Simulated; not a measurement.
Entries from a set of simulations; values are calculated unless marked as measured.

### How much does Sb in Ag(111), 2x2 scatter?

The cell holds 44 atoms: 43 Ag and 1 Sb. Cell: a = 5.779 Å, b = 5.779 Å, c = 26.004 Å, α = 86.8°, β = 93.2°, γ = 120.0°. It derives from Ag. Regions: lead, 24 atoms (24 Ag); scattering region, 20 atoms (19 Ag and 1 Sb). The structure is stacked along c, and the current runs across the ab planes.

| Quantity | Value |
| --- | --- |
| method | plane-wave DFT, PBE, PAW files; ballistic transport by layer matching (Landauer), zero bias; PAW set soft_1 (and 2 further levels or steps) |
| program | unnamed code |
| settings of one run | cutoff 420 eV, 4×4×1 k-mesh, Fermi-Dirac occupations, smearing width 0.1 eV, face Ag(111), defect Sb, site substitutional, lateral cell 2x2, PAW set soft 1 |
| cost | 2 runs, 81 min in all on 4 threads of Arm Neoverse V2, shared host (the runs of this entry) |
| share of channels that pass, rigid | 0.803 |
| area resistance, rigid | 0.286 fΩ m² |
| resistivity per at.% from the area resistance, times 3/4, rigid | 3.63 µΩ cm |

The plane of defects adds 0.29 fΩ m². Scaled to one atomic per cent that is 4.8 µΩ cm as it stands and 3.6 with the factor 3/4 for isotropic scattering on a spherical Fermi surface; with the reflection in place of the resistance taken as linear in the density it would be 2.9. These are rough estimates of the dilute value, not bounds. One Sb in each 2x2 cell reflects 20 % of the lead's channels.

[Hosts, paths, dates, database ids (printed as entryN), source tags and the programs' standing remarks are cut or masked in the printed files.]
